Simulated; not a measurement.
# The e_g σ-bonding and σ-antibonding levels at R in a cubic model of NaCoCl₃

In a cubic perovskite the two e_g orbitals of the metal point straight at the anions. The energy they gain and lose by this contact sets the width of the σ* band and the share of anion character in it. Both are needed when a band structure is to be reduced to a few orbitals. The case here is NaCoCl₃ in the ideal cubic structure, a hypothetical model compound relaxed without spin polarisation. Three things are asked: the splitting at the zone corner R, the covalency of the upper state, and the change of the p–d hopping with bond length.

The levels and hoppings below were obtained by projecting computed PBE bands onto Co d and Cl p orbitals. Energies are counted from the Fermi level.

| quantity | symbol | value | unit | origin |
| --- | --- | --- | --- | --- |
| metal-anion distance | $d$ | 2.336 | Å | from the cell |
| on-site level of the e_g orbitals, from the Fermi level | $\varepsilon_d$ | −0.6264 | eV | computed [1] |
| on-site level of the anion p orbital along the bond | $\varepsilon_{p\sigma}$ | −4.025 | eV | computed [1] |
| size of the hopping z² to p_z along z | $∣V_{pd\sigma}∣$ | 1.213 | eV | computed [1] |
| size of the hopping t₂g to p across the bond | $∣V_{pd\pi}∣$ | 0.5690 | eV | computed [1] |
| size of the hopping between bond-directed p orbitals of neighbouring anions | $t_{pp}$ | 0.4558 | eV | computed [1] |
| left out of the model: hopping between bond-directed p orbitals one lattice constant apart along their axis (at R it adds −2 times this) | $t_{pp}'$ | −0.0517 | eV | computed [1] |

[1] Computed: unnamed code, constrained RPA on PBE, plane waves, PAW.

## A student's solution (contains a mistake)

At R the z² orbital couples to one combination of bond-directed p orbitals, with squared coupling $6V_{pd\sigma}^2$. Hopping between the anions raises that combination to

$$\varepsilon_p'=\varepsilon_{p\sigma}+4t_{pp}=-4.025+4\times0.4558=-2.202\ \text{eV}.$$

Half the difference of the two levels is

$$\delta=\frac{\varepsilon_d-\varepsilon_p'}{2}=\frac{-0.6264+2.202}{2}=0.7878\ \text{eV}.$$

The coupling pushes the upper level up by the squared coupling over the level difference, $6V_{pd\sigma}^2/2\delta$, so that

$$E_+=\frac{-0.6264-2.202}{2}+0.7878+\frac{3\times1.213^2}{0.7878}=4.977\ \text{eV}.$$

## A coupling too strong for perturbation theory

The first two lines are right. The third uses second-order perturbation theory, which needs a coupling much smaller than the level difference. Here the coupling $\sqrt6\,|V_{pd\sigma}|$ is about 3.0 eV and the difference $2\delta$ about 1.6 eV.

The result itself gives the warning. It places the level 5.603 eV above $\varepsilon_d$, but two coupled levels can never be pushed outward by more than the coupling. The exact shift is $\sqrt{\delta^2+6V_{pd\sigma}^2}-|\delta|$, which is at most $\sqrt6\,|V_{pd\sigma}|$. The student's expression grows without limit as $\delta\to0$.

## From one bond to the Bloch states at R

The starting point is the Schrödinger equation in an orthonormal basis of Bloch sums, with matrix elements

$$H_{ij}(\mathbf k)=\sum_{\mathbf r}e^{i\mathbf k\cdot\mathbf r}\,\langle i,0|H|j,\mathbf r\rangle ,$$

where $\mathbf r$ runs over the vectors from orbital $i$ to the orbitals $j$. The first approximation is to keep only nearest-neighbour p–d and p–p hopping.

Along z, the z² orbital couples to $p_z$ with $V_{pd\sigma}$. For a bond along x, its angular part is rewritten about that axis:

$$\frac{3z^2-r^2}{2}=-\frac12\,\frac{3x^2-r^2}{2}+\frac{\sqrt3}{2}\,\frac{\sqrt3}{2}(z^2-y^2).$$

The last term has no σ part about x, so the coupling to $p_x$ is $-V_{pd\sigma}/2$. The same holds along y.

The d orbital is even and the p orbital odd, so the anions at $\pm a/2$ on an axis contribute with opposite signs:

$$V\left(e^{ika/2}-e^{-ika/2}\right)=2iV\sin(ka/2).$$

At Γ the sines vanish and the e_g level stays at $\varepsilon_d$. At R, where each component of $\mathbf k$ is $\pi/a$, each sine is one, and the squared coupling is

$$4V_{pd\sigma}^2\left(1+\tfrac14+\tfrac14\right)=6V_{pd\sigma}^2 .$$

A $p_x$ orbital on an x bond has four neighbouring $p_y$ orbitals on y bonds, at $(s_xa/2,\,s_ya/2,\,0)$ with $s_x,s_y=\pm1$. The hopping is $s_xs_yt_{pp}$, and its sum is

$$t_{pp}\sum_{s_x,s_y}s_xs_y\,e^{i(s_xk_x+s_yk_y)a/2}=-4t_{pp}\sin\frac{k_xa}{2}\sin\frac{k_ya}{2}.$$

At R, therefore, all three pairs of p states are coupled by $-4t_{pp}$. The combination $(1,1,1)$ falls by $8t_{pp}$, and the two combinations orthogonal to it rise by $4t_{pp}$. The z² orbital couples to $(-1,-1,2)$, one of the raised pair. What remains is

$$(\varepsilon_d-E)(\varepsilon_p'-E)=6V_{pd\sigma}^2,\qquad E_\pm=\frac{\varepsilon_d+\varepsilon_p'}{2}\pm\rho,\qquad \rho=\sqrt{\delta^2+6V_{pd\sigma}^2}.$$

In the upper state the amplitudes obey $(\rho-\delta)\,|c_d|=\sqrt6\,|V_{pd\sigma}|\,|c_p|$. With $6V_{pd\sigma}^2=(\rho-\delta)(\rho+\delta)$ and normalisation, the d weight is

$$w_d=\frac12\left(1+\frac{\delta}{\rho}\right).$$

## The levels worked again

$$\rho=\sqrt{0.7878^2+6\times1.213^2}=3.074\ \text{eV}$$

$$E_+=\frac{-0.6264-2.202}{2}+3.074=1.660\ \text{eV}$$

$$E_-=\frac{-0.6264-2.202}{2}-3.074=-4.488\ \text{eV}$$

$$E_+-E_-=2\times3.074=6.148\ \text{eV}$$

$$w_d=\frac12\left(1+\frac{0.7878}{3.074}\right)=0.628$$

The σ* band runs from $\varepsilon_d$ at Γ to $E_+$ at R, so its width is

$$W_{\sigma^*}=1.660+0.6264=2.286\ \text{eV}.$$

## Hopping and bond length

Harrison's argument treats the p state as a free-electron-like wave that meets a compact d orbital. The wave is $e^{i\mathbf k\cdot\mathbf r}/\sqrt\Omega$, and near the metal its d-like part is proportional to $j_2(kr)\approx(kr)^2/15$. The remaining radial integral belongs to the atom alone and is written as $\hbar^2r_d^{3/2}/m$, with $r_d$ a length characteristic of the d shell. Hence

$$V_{pd}\propto\frac{\hbar^2}{m}\,\frac{k^2r_d^{3/2}}{\sqrt\Omega}\propto\frac{\hbar^2r_d^{3/2}}{m\,d^{7/2}},$$

since $k$ scales as $1/d$ and $\Omega$ as $d^3$. A bond 1 % shorter raises the hopping by about 3.5 %.

The σ and π hoppings share this factor, so in this argument their ratio does not depend on $d$. Here it is

$$\left|\frac{V_{pd\sigma}}{V_{pd\pi}}\right|=\frac{1.213}{0.5690}=2.13 .$$

| step | symbol | value | unit |
| --- | --- | --- | --- |
| level of the e_g combination of p orbitals at R | $\varepsilon_p'$ | −2.202 | eV |
| half the difference of the levels | $\delta$ | 0.7878 | eV |
| half the splitting | $\rho$ | 3.074 | eV |
| antibonding level | $E_+$ | 1.660 | eV |
| bonding level | $E_-$ | −4.488 | eV |
| splitting | $E_+ - E_-$ | 6.148 | eV |
| d weight of the antibonding state | $w_d$ | 0.628 | – |
| width of the σ* band from Γ, where it sits at ε_d, to R | $W_{\sigma^*}$ | 2.286 | eV |
| ratio of σ to π hopping | $∣V_{pd\sigma}/V_{pd\pi}∣$ | 2.13 | – |

## Against the full bands

The reference is the set of Kohn–Sham levels of the same PBE calculation, solved directly. Since the parameters were projected from these bands, the comparison tests only the truncation to nearest neighbours.

| quantity | model | reference value | unit | model less reference |
| --- | --- | --- | --- | --- |
| antibonding e_g level at R, against the Kohn-Sham level solved directly | 1.660 | 2.073 (a) | eV | −0.413 |
| bonding e_g level at R | −4.488 | −4.449 (a) | eV | −0.039 |
| splitting | 6.148 | 6.522 (a) | eV | −0.37 (−5.7 %) |
| antibonding level at R less the e_g level at Γ | 2.286 | 2.670 (a) | eV | −0.384 (−14.4 %) |

(a) Full calculation, as in [1].

The splitting comes out about 6 % too small. The bonding level looks almost exact, but this rests on a cancellation. The mean of the two levels is too low by about 0.23 eV and half the splitting too small by about 0.19 eV. These errors nearly cancel in the lower level and add in the upper one.

The mean does not depend on the p–d coupling, so its error must lie in the diagonal levels, whose sum is 0.45 eV too low. One omitted term is known: $t_{pp}'$ adds $-2t_{pp}'$, about 0.10 eV, to $\varepsilon_p'$. Direct d–d hopping can be checked at Γ, where the p orbitals do not mix with e_g. The full level there, 2.073 less 2.670, is about −0.60 eV, only about 0.03 eV above $\varepsilon_d$. Unless contributions from different shells of Co neighbours cancel at Γ, d–d hopping is thus a minor cause. In the full calculation no single hopping left out of the table that enters these levels exceeds about 0.04 eV, so the rest is a sum of small terms over many neighbours.

Raising $\varepsilon_p'$ brings the levels closer and slightly reduces the splitting, so it cannot mend that error. An effective p–d coupling at R some 6 to 8 % stronger would do so. The full calculation points to the next shell of Cl neighbours: their largest hopping to the e_g orbitals, about 0.04 eV, has the sign that strengthens the coupling at R.

## What this says of the Co–Cl bond

On site, the Cl p level lies about 3.4 eV below the Co e_g level. Hopping between the chloride ions closes more than half of this distance at R, and the σ bond then opens a splitting of about 6 eV. The antibonding state is about 63 % Co d and 37 % Cl p, for this choice of orbitals. An error of half an eV in the level difference would change these shares by only about four percentage points. The miss at the top of the σ* band shows that hopping beyond the first neighbours matters there at the level of 0.4 eV.

The non-magnetic constraint limits what carries over to a real material. Co²⁺ surrounded by six chlorides is normally high-spin, with more electrons in e_g and longer bonds. A bond longer by 4 % would weaken the hopping by roughly 13 %, and exchange would split the bands by spin, which this model leaves out.

Wall times in the study that this comes from, which may hold more runs than are used here (PBE, NaCoCl3, 5 atoms, cutoff 420 eV), all on 4 threads of Arm Neoverse V2, shared host:

| run | k-mesh | screening k-mesh | wall time |
| --- | --- | --- | --- |
| cell relaxation | 4×4×4 | – | 4.5 s |
| SCF and constrained RPA | 6×6×6 | 4×4×4 | 4.1 min |
